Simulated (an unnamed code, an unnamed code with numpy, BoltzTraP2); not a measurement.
# LuBiN2 (invented, alpha-NaFeO2 type): hole mobility, acoustic against temperature, fitted and tested on a withheld row

System: LuBiN2 (invented, alpha-NaFeO2 type), 1 Bi, 1 Lu and 2 N in the cell, space group R-3m. Cell as run: a = 6.084, b = 6.084, c = 6.084 Å, angles 32.9, 32.9, 32.9°, 4 atoms. From the study “What limits the mobility in LuBiN2 (invented, alpha-NaFeO2 type)”.

Method: DFT PBEsol, scalar-relativistic, plane waves, PAW (unnamed code). Settings shared by all rows: cutoff 420 eV. The relaxation-time mobilities include in-scattering, computed again from the inputs after a first pass without it. The continuum model cannot tell whether a carrier traps itself on a few atoms, as holes do in many halides and oxides. Two models stand side by side: the polaron model dresses the carrier and counts polar modes alone, while the relaxation-time model keeps the bare mass and adds acoustic and impurity scattering, so their mobilities need not agree. Hellwarth's formula also reads low where kT is well under the phonon energy, by about 3kT/2ħω. These are closed-form models on parabolic, isotropic bands, good for trends.

Models at n = N_ionised = 1e16 cm^-3; no intervalley or optical deformation scattering.

The table, with one value held back:

| temperature (K) | hole mobility, acoustic (cm²/Vs) |
| --- | --- |
| 100 | 8480000 |
| 150 | 4630000 |
| 200 | 3010000 |
| 300 | ? |
| 400 | 1060000 |
| 500 | 762000 |
| 700 | 460000 |

**Question.** What hole mobility, acoustic should the row at temperature = 300 K hold? Fit a suitable law to the other rows.

**Law.** Phonon-limited mobilities often follow a power of the temperature over a limited range, a straight line of ln μ against ln T. Only rows from 200 K up are used. In symbols, ln μ = c0 + c1 ln T, with hole mobility, acoustic in cm²/Vs.

**Fit.** Least squares on 4 rows: the means are 6.01388 for ln T and 13.8435 for ln μ; the sums about the means are Sxx = 0.841449 and Sxy = -1.26158. So c1 = Sxy/Sxx = -1.4993 and c0 = 13.8435 − c1 × 6.01388 = 22.86.

| temperature (K) | ln T | ln μ | computed | fit | computed − fit |
| --- | --- | --- | --- | --- | --- |
| 200 | 5.2983 | 14.9175 | 3010000 | 3006414.7 | 3585.3 |
| 400 | 5.9915 | 13.8738 | 1060000 | 1063359.8 | -3359.8 |
| 500 | 6.2146 | 13.5437 | 762000 | 761046.9 | 953.1 |
| 700 | 6.5511 | 13.0390 | 460000 | 459519.1 | 480.9 |

The exponent is c1 = -1.5, so μ goes as T^-1.5 over this range. This recovers the T^(−3/2) law that the deformation-potential formula has built in.

**Prediction.** At temperature = 300 K, ln T = 5.7038, the fit gives ln μ = 14.3083, so the law predicts 1636863.8 cm²/Vs. The computed value is 1640000 cm²/Vs, 3136.2 above the prediction (0.2 % of it). The row lies between fitted rows, so this is an interpolation.

Measured cost of this study's runs, whether or not they are used above (PBEsol, LuBiN2, 4 atoms):

| program | run | k-mesh | cutoff | dense mesh | hardware | runs | wall time |
| --- | --- | --- | --- | --- | --- | --- | --- |
| unnamed code | SCF | 6×6×6 | 420 eV | – | 2 threads of Arm Neoverse V1, shared host | 1 | 3 s |
| unnamed code | cell relaxation | 9×9×9 | 420 eV | – | 2 threads of Arm Neoverse V1, shared host | 1 | 42 s |
| unnamed code | cell relaxation | 12×12×12 | 420 eV | – | 2 threads of Arm Neoverse V1, shared host | 2 | 59 to 61 s each |
| unnamed code | SCF | 12×12×12 | 420 eV | – | 2 threads of Arm Neoverse V1, shared host | 1 | 19 s |
| unnamed code | SCF, dense-mesh levels and bands, from a saved state | 12×12×12 | 420 eV | 18×18×18 | 2 threads of Arm Neoverse V1, shared host | 1 | 40 s |
| unnamed code | SCF and states at listed k-points, from a saved state | 12×12×12 | 420 eV | – | 2 threads of Arm Neoverse V1, overloaded host | 1 | 28 s |
| unnamed code | SCF and states at listed k-points, from a saved state | 12×12×12 | 420 eV | – | 2 threads of Arm Neoverse V1, shared host | 2 | 26 to 33 s each |
| BoltzTraP2 | BoltzTraP2 interpolation and integration | – | – | 18×18×18 | 2 threads of Arm Neoverse V1, shared host | 1 | 9.2 s |
| unnamed code | relaxation of atoms and states at listed k-points | 9×9×9 | 420 eV | – | 2 threads of Arm Neoverse V1, shared host | 6 | 20 to 63 s each |
| unnamed code | SCF | 9×9×9 | 420 eV | – | 2 threads of Arm Neoverse V1, shared host | 2 | 11 to 17 s each |
| unnamed code | DFPT phonons | 12×12×12 | 420 eV | – | 2 threads of Arm Neoverse V1, shared host | 1 | 25 min |

[Hosts, paths, dates, database ids (printed as entryN), source tags and the programs' standing remarks are cut or masked in the printed files.]
